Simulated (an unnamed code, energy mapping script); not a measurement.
## EuI: exchange couplings from total energies

Aim: the exchange couplings of EuI from the energies of a few collinear orders, and the ordering temperature that they give.

Calculated with the unnamed code; HSE06; plane waves, collinear spin, no spin–orbit coupling.

### 1. Starting point

Symmetry: P-3m1, No. 164, trigonal system. Conventional cell: a = 4.546 Å, b = 4.546 Å, c = 11.571 Å, α = 90.00°, β = 90.00°, γ = 120.00°. Nearest to Eu lie 3 I at 3.27 Å. Nearest to I lie 3 Eu at 3.27 Å. invented: GdBr (P-3m1) with Eu for Gd, I for Br. Farther neighbours and most contacts between anions are not listed.

This cell was built for the study (invented: GdBr (P-3m1) with Eu for Gd, I for Br), not taken from an experiment; the compound need not form in this structure.

The cell was relaxed beforehand in the unnamed code under PBE with U = 4.8 eV on Eu f, ortho-atomic projectors, from parallel moments.

Exact exchange localises the open shell without a U to choose, and it is dear.

### 2. Parallel start in cell A (4 atoms)

The parallel order is the zero of energy for this cell and mesh.

input.yaml

```yaml
crystal:
  lattice:
    - [4.546200273, 3.3e-07, 0.0]
    - [-2.273100423, 3.937124762, 0.0]
    - [0.0, 0.0, 11.57095853]
  atoms:
    - { symbol: Eu, position: [0.666666667, 0.333333333, 0.851594209], spin: 7.0 }
    - { symbol: Eu, position: [0.333333333, 0.666666667, 0.148405791], spin: 7.0 }
    - { symbol: I, position: [0.666666667, 0.333333333, 0.317247844] }
    - { symbol: I, position: [0.333333333, 0.666666667, 0.682752156] }
magnetization:
  spin_polarized: true
kpoints:
  mp_grid: { grid: [6, 6, 2] }
hamiltonian:
  xc: hse06
scf:
  occupations: { method: fermi_dirac, width: 0.05 }
output:
  eigenvalues: true
```

Started as:

```bash
$ dft run input.yaml --threads 4 --pin off --max-ram 8192MiB --backend cpu --events-out ev --progress --plain --runs-dir out
```

Numbers of over 12 decimals in the logs are rounded to 6 here.

The program printed:

```text
Engine: dft, aarch64-unknown-linux-gnu
Pseudopotentials: kind: paw
Pseudopotential: Eu, paw, valence charge 17, recommended cutoff 420 eV (normal), Eu.paw
Pseudopotential: I, paw, valence charge 17, recommended cutoff 420 eV (normal), I.paw
Functional definition: HSE06
  parameter a = 0.25
  parameter omega = 0.11/bohr
  exchange = pbe_x - a*pbe_x_sr(omega) + a*exact_x_sr(omega)
  correlation = pbe_c
Crystal: 4 atoms, lattice volume = 207.108 Å³
Basis set: ecut = 420 eV, 4077 PW (Γ)
Bands: 50, of which v1, the nominal top of the filled ones, is band 34 counted from 1 (33 counted from 0)
Symmetry: 12 space group operations
Space group: P-3m1 (ITA 164), of the structure as read, at distance tolerance 5.9e-5 Å
Magnetic group: BNS 164.85 (UNI 1315), of the structure as read, at distance tolerance 5.9e-5 Å
k-points: 14 of 72
Non-local potential: Eu, projectors of the file, l = 0: 3, l = 1: 2, l = 2: 2, l = 3: 3
Non-local potential: I, projectors of the file, l = 0: 2, l = 1: 2, l = 2: 2, l = 3: 2
PAW form: soft (Blöchl's): semilocal exchange-correlation on the pseudo side does not see the compensation charge
PAW frozen core: Eu, regenerated for the run's functional, and the local potential with it (the file was generated under x = pbe(κ = 0.804, μ = 0.219515), c = pbe(β = 0.066725))
PAW frozen core: I, regenerated for the run's functional, and the local potential with it (the file was generated under x = pbe(κ = 0.804, μ = 0.219515), c = pbe(β = 0.066725))
PAW one-centre angular grid: Eu, 590 points (default); XC on 96 Gauss nodes
PAW one-centre angular grid: I, 590 points (default); XC on 96 Gauss nodes
Initial density: superposition of atomic densities (chi_scale 0.1, normalization cell)
Starting moments: Σ|m| = 14 μB on 2 of 4 sites
Initial wavefunctions: pseudopotential atomic-orbital guess
Functional: x = pbe(κ = 0.804, μ = 0.219515), c = pbe(β = 0.066725), warm-up for x = pbe(κ = 0.804, μ = 0.219515) + 0.25 (exact − pbe) at short range (hse, ω = 0.207870 Å⁻¹), c = pbe(β = 0.066725); HSE06 as pw.x's `hse` composes it (authors' and Libxc's form: `xc: wpbeh`)
iter 1 solved again at ethr=1.73e-2 eV; its pass at ethr=1.00e-1 eV (dr2=1.18e1 eV) is discarded
SCF iter   1: F=—  HF=-32559.726557 eV  |F-HF|=—  |Δ(HF+E_count)|=         —  Δρ=2.06e-1 (↑2.06e-1 ↓1.33e-1)  dr2=1.15e1  dr2_m=5.43e1  M=14.611 μB ∫|m|=14.939 μB  β_m=1.00  ethr=1.73e-2  ⟨swp⟩=3.5  Hψ=6157  notcnv=0
preconditioner: auto → Kerker (q_TF=auto, 2.266 Å⁻¹)  [metal: Δε(μ)=0.020 eV  Ē_g=5.715 eV  σ=0.050 eV  W_gap=0.10  n_scr=38 (ndim 8)  ℏωp=14.6 eV  f_vac=0.131  D(μ)=11.48/eV (n_scr^D=106)]
spin=Collinear: Kerker preconditioning applied to the charge; magnetization (m = ρ↑ − ρ↓) channel mixes plain (no charge-response kernel on spin).
iter 2 solved again at ethr=1.44e-3 eV; its pass at ethr=1.69e-2 eV (dr2=9.78e-1 eV) is discarded
SCF iter   2: F=—  HF=-32549.111202 eV  |F-HF|=—  |Δ(HF+E_count)|=    1.06e1  Δρ=4.38e-2 (↑4.38e-2 ↓2.95e-2)  dr2=9.84e-1  dr2_m=2.48e0  M=14.947 μB ∫|m|=15.148 μB  β_m=1.00  ethr=1.44e-3  ⟨swp⟩=5.8  Hψ=6854  notcnv=0  defer=1
preconditioner: auto → none  [insulator: Δε(μ)=0.153 eV  Ē_g=5.892 eV  σ=0.050 eV  W_gap=0.64  n_scr=38 (ndim 8)  ℏωp=14.6 eV  f_vac=0.130  D(μ)=1.82/eV (n_scr^D=4)]
SCF iter   3: F=—  HF=-32551.425548 eV  |F-HF|=—  |Δ(HF+E_count)|=    2.31e0  Δρ=1.11e-2 (↑1.11e-2 ↓3.27e-3)  dr2=3.84e-1  dr2_m=5.02e-2  M=14.939 μB ∫|m|=15.090 μB  β_m=1.00  ethr=1.44e-3  ⟨swp⟩=6.7  Hψ=3859  notcnv=0  defer=9
SCF iter   4: F=—  HF=-32557.293188 eV  |F-HF|=—  |Δ(HF+E_count)|=    5.87e0  Δρ=5.95e-3 (↑5.95e-3 ↓3.96e-3)  dr2=1.84e-1  dr2_m=1.09e-2  M=14.889 μB ∫|m|=15.030 μB  β_m=0.30  ethr=5.65e-4  ⟨swp⟩=5.2  Hψ=3824  notcnv=0  defer=6
Mixer restart at iter 4: flushing history
spin-set hold released at iteration 4 (site moments contracting): the magnetisation degrees of freedom join the quasi-Newton model from the next iteration; the mixer history was flushed
SCF iter   5: F=—  HF=-32560.360272 eV  |F-HF|=—  |Δ(HF+E_count)|=    3.07e0  Δρ=4.35e-3 (↑3.71e-3 ↓4.35e-3)  dr2=2.67e-2  dr2_m=2.43e-2  M=14.828 μB ∫|m|=14.960 μB  β_m=0.57  ethr=2.70e-4  ⟨swp⟩=6.0  Hψ=4323  notcnv=0  defer=3
SCF iter   6: F=—  HF=-32563.140623 eV  |F-HF|=—  |Δ(HF+E_count)|=    2.78e0  Δρ=8.76e-3 (↑8.76e-3 ↓3.76e-3)  dr2=5.45e-1  dr2_m=1.66e-2  M=14.770 μB ∫|m|=14.932 μB  β_m=0.45  ethr=3.92e-5  ⟨swp⟩=9.8  Hψ=6066  notcnv=1  defer=32
SCF iter   7: F=—  HF=-32563.040954 eV  |F-HF|=—  |Δ(HF+E_count)|=   9.97e-2  Δρ=3.89e-3 (↑3.89e-3 ↓1.85e-3)  dr2=2.87e-2  dr2_m=1.49e-2  M=14.678 μB ∫|m|=14.802 μB  β_m=0.54  ethr=3.92e-5  ⟨swp⟩=7.6  Hψ=5834  notcnv=0  defer=4
[...]
SCF 1 converged in 21 iterations: F = -32563.059966 eV  dr2 = 2.25e-10
  greatest PAW one-centre occupation: 1.000 electrons in one spin orbital (limit 2), on the Eu atom at site 1 (counted from 0), in its partial waves of l = 0
Initial density: handed on by an earlier stage of this run
Starting moments: Σ|m| = 14 μB on 2 of 4 sites; this step starts from the density that it was given
Initial wavefunctions: those handed on with the density
Functional: x = pbe(κ = 0.804, μ = 0.219515) + 0.25 (exact − pbe) at short range (hse, ω = 0.207870 Å⁻¹), c = pbe(β = 0.066725); HSE06 as pw.x's `hse` composes it (authors' and Libxc's form: `xc: wpbeh`)
Exchange kernel: α = 0.2500, screened, ω = 0.2079 Å⁻¹, Wigner–Seitz truncation, v(0) = 1046.8259 eV·Å³, q-mesh 6×6×2, nearest image of the exchange supercell L = 23.14 Å, pair-density grid 24×24×50, without the augmentation charges, whose exchange is taken in its separable form by FFT convolution over the k-point mesh (sized by the pseudopotential files, 27×27×80 at the most), smooth part of the exact exchange by density-matrix convolution
Frozen-core exchange: fock
[...]
eigensolver tolerance schedule calibrated: the retry pair's looser diagonalisation under-reported the residual by θ = 0.49 (0.18/decade); ethr = c·dr2/N_el runs at the constant in force after the calibration composes with the one it found (an armed cap, an earlier calibration), c = 3.1e-2
preconditioner: auto → none  [insulator: Δε(μ)=0.227 eV  Ē_g=9.529 eV  σ=0.050 eV  W_gap=0.63  n_scr=38 (ndim 8)  ℏωp=14.6 eV  f_vac=0.147  D(μ)=0.61/eV (n_scr^D=2)]
[...]
SCF iter   5: F=—  HF=-32577.721416 eV  |F-HF|=—  |Δ(HF+E_count)|=   1.29e-3  Δρ=1.61e-4 (↑1.61e-4 ↓8.23e-5)  dr2=1.96e-4  dr2_m=1.29e-5  M=14.120 μB ∫|m|=14.278 μB  β_m=0.51  ethr=8.60e-7  ⟨swp⟩=4.6  Hψ=4663  notcnv=0
SCF iter   6: F=—  HF=-32577.721477 eV  |F-HF|=—  |Δ(HF+E_count)|=   6.17e-5  Δρ=9.17e-5 (↑9.17e-5 ↓4.43e-5)  dr2=3.67e-5  dr2_m=4.73e-6  M=14.118 μB ∫|m|=14.275 μB  β_m=0.76  ethr=6.69e-8  ⟨swp⟩=5.7  Hψ=4190  notcnv=0  defer=1
SCF iter   7: F=-32577.721535 eV  HF=-32577.721536 eV  |F-HF|=1.08e-6  |Δ(HF+E_count)|=   5.87e-5  Δρ=3.84e-5 (↑3.84e-5 ↓2.12e-5)  dr2=6.84e-6  dr2_m=8.91e-7  M=14.117 μB ∫|m|=14.271 μB  ethr=8.81e-9  ⟨swp⟩=6.0  Hψ=5150  notcnv=0
SCF 2 stopped early in 7 iterations: F = -32577.721535 eV  dr2 = 6.84e-6
  greatest PAW one-centre occupation: 0.999 electrons in one spin orbital (limit 2), on the I atom at site 3 (counted from 0), in its partial waves of l = 2
hybrid outer 1: dexx = +5.975e-2 eV, tail = 1.14e-3 eV
Exchange kernel: α = 0.2500, screened, ω = 0.2079 Å⁻¹, Wigner–Seitz truncation, v(0) = 1046.8259 eV·Å³, q-mesh 6×6×2, nearest image of the exchange supercell L = 23.14 Å, pair-density grid 24×24×50, without the augmentation charges, whose exchange is taken in its separable form by FFT convolution over the k-point mesh (sized by the pseudopotential files, 27×27×80 at the most), smooth part of the exact exchange by density-matrix convolution
Frozen-core exchange: fock
SCF iter   1: F=—  HF=-32577.720751 eV  |F-HF|=—  |Δ(HF+E_count)|=         —  Δρ=9.26e-5 (↑9.26e-5 ↓3.41e-5)  dr2=2.07e-5  dr2_m=2.01e-6  M=14.117 μB ∫|m|=14.272 μB  β_m=0.30  ethr=8.40e-6  ⟨swp⟩=6.8  Hψ=3779  notcnv=0
preconditioner: auto → none  [insulator: Δε(μ)=0.178 eV  Ē_g=9.229 eV  σ=0.050 eV  W_gap=0.51  n_scr=38 (ndim 8)  ℏωp=14.6 eV  f_vac=0.151  D(μ)=0.45/eV (n_scr^D=2)]
SCF iter   2: F=—  HF=-32577.720775 eV  |F-HF|=—  |Δ(HF+E_count)|=   2.47e-5  Δρ=7.82e-5 (↑7.82e-5 ↓2.48e-5)  dr2=1.03e-5  dr2_m=1.79e-6  M=14.117 μB ∫|m|=14.273 μB  β_m=0.55  ethr=2.77e-8  ⟨swp⟩=6.6  Hψ=4030  notcnv=0  defer=21
SCF iter   3: F=—  HF=-32577.720779 eV  |F-HF|=—  |Δ(HF+E_count)|=   3.24e-6  Δρ=1.93e-5 (↑1.93e-5 ↓1.06e-5)  dr2=1.88e-6  dr2_m=1.89e-7  M=14.117 μB ∫|m|=14.274 μB  β_m=0.51  ethr=1.44e-8  ⟨swp⟩=5.8  Hψ=3653  notcnv=0  defer=7
SCF iter   4: F=—  HF=-32577.720778 eV  |F-HF|=—  |Δ(HF+E_count)|=   6.28e-7  Δρ=9.01e-6 (↑9.01e-6 ↓6.91e-6)  dr2=2.11e-7  dr2_m=8.21e-8  M=14.117 μB ∫|m|=14.274 μB  β_m=0.59  ethr=2.62e-9  ⟨swp⟩=6.0  Hψ=3712  notcnv=0  defer=18
SCF iter   5: F=—  HF=-32577.720779 eV  |F-HF|=—  |Δ(HF+E_count)|=   5.23e-7  Δρ=7.75e-6 (↑7.75e-6 ↓3.76e-6)  dr2=1.38e-7  dr2_m=4.38e-8  M=14.117 μB ∫|m|=14.274 μB  β_m=0.60  ethr=2.73e-10  ⟨swp⟩=6.5  Hψ=4546  notcnv=0  defer=22
iter 6 solved again at ethr=4.06e-12 eV; its pass at ethr=1.74e-10 eV (dr2=2.76e-9 eV) is discarded
SCF iter   6: F=-32577.720779 eV  HF=-32577.720779 eV  |F-HF|=1.11e-7  |Δ(HF+E_count)|=   2.45e-7  Δρ=3.16e-6 (↑3.16e-6 ↓2.76e-6)  dr2=1.27e-8  dr2_m=1.60e-8  M=14.117 μB ∫|m|=14.274 μB  ethr=4.06e-12  ⟨swp⟩=5.5  Hψ=7432  notcnv=0  defer=25
SCF 3 converged in 6 iterations: F = -32577.720779 eV  dr2 = 1.27e-8
hybrid outer 2: dexx = +3.102e-5 eV, tail = 9.58e-7 eV, Δε = 1.80e-2 eV (about 9.71e-4 eV left of the loop's levels)
this state was not tested for a lower state beside it, because the functional holds exact exchange (a hybrid, or Hartree-Fock), whose exchange loop this test does not read (fock_operator); the stability check (scf.self_checks: high) cannot read this state: a pseudopotential is PAW: the check reads norm-conserving sets alone
hybrid SCF converged: 2 outer / 13 inner (+21 warm-up), last move |dexx| = 3.10e-5 eV, tail = 9.58e-7 eV
Magnetization: 14.1173 μB (41.0586 up, 26.9414 down)
Absolute magnetization: 14.2738 μB (∫|ρ↑−ρ↓|, with the PAW one-centre terms)
Spin contamination: 0.0166 ħ² per cell (⟨S²⟩ above its minimum at these occupations)
Per-site moments (μB) at R_I (Å): [(6.964217, 1.349708), (6.964217, 1.349708), (-0.029827, 1.349708), (-0.029827, 1.349708)]
Free energy (F): -32577.720775 eV
Frozen-core exchange: fock
Harris-Foulkes:  -32577.720775 eV  (|F-HF|=1.11e-7)
Internal energy: -32577.716775 eV  (E = F + TS)
E sigma→0 (E₀):  -32577.718775 eV
Entropy (-TS):   -0.004000 eV (-1.000 meV/atom)
Fermi energy:    6.088572 eV
--- Per-component energies (eV) ---
  E_band       = -1136.934841
  E_kinetic    = 1062.334335
  E_local      = -9861.101050  (includes V_loc(G=0)·N_el)
  E_nonlocal   = 793.567132
  E_hartree    = 4479.455784
  E_xc         = -484.482025
  E_vxc        = -520.723975  (∫ρ·V_xc dr)
  E_exx        = -204.309601  (= α·E_x^exact, valence–valence)
  E_paw        = -22350.593300  (= ΣΔE_a)
  E_vpaw       = -1161.305605  (= ΣTr[D̂ρ^β])
  E_aug_tail   = -0.000002  (compensation charges beyond the density's cutoff)
  E_ewald      = -6012.443356
  E_core_change = -0.144692  (= ΣΔE_core)
  E_smearing   = -0.004000  (= −TS)
  E_closure    = -0.000000  (closes the sum)
  Σ components = -32577.720775   (vs F -32577.720775, Δ=3.64e-12)
--- Band table (eV; the first three rows and the last of 28) ---
  k-point 0 ↑: bands = [... 30 lower, 3.6432, 3.6577, 3.6794, 3.6803, 3.6803, 3.6816, 3.7407, 3.7407, ... 12 higher]
  k-point 1 ↑: bands = [... 30 lower, 3.6433, 3.6564, 3.6795, 3.6802, 3.6802, 3.6816, 3.7383, 3.7383, ... 12 higher]
  k-point 2 ↑: bands = [... 30 lower, 3.6448, 3.6608, 3.6667, 3.6705, 3.6753, 3.6789, 3.7059, 3.7363, ... 12 higher]
  k-point 13 ↓: bands = [... 30 lower, 9.2682, 9.7698, 9.7698, 10.3270, 10.7354, 10.7354, 11.4077, 11.4077, ... 12 higher]
```

Run time: 2.8 min. Hardware: 4 threads of Arm Neoverse V1, shared host; peak memory 4.5 GiB.

Spin moment in the sphere by atom:

| atom | spin moment in the sphere (μB) |
| --- | --- |
| Eu1 | 6.96 |
| Eu2 | 6.96 |
| I3 | -0.03 |
| I4 | -0.03 |

The run ends ferromagnetic.

(Continued in part 2 of 2.)

[Logs and program files are shortened in this print: banners, set-up blocks, solver, clock and traceback lines can be left out without a mark of their own.]

[Logs are printed without paths, hosts, clocks, repeated set-up lines and the standing remarks that a program may print on its own settings, such as how far it seeks lower states.]

[Hosts, paths, dates, database ids (printed as entryN), source tags and the programs' standing remarks are cut or masked in the printed files.]

[Where a cell is said to come from a database of computed structures, the database is the Materials Project.]
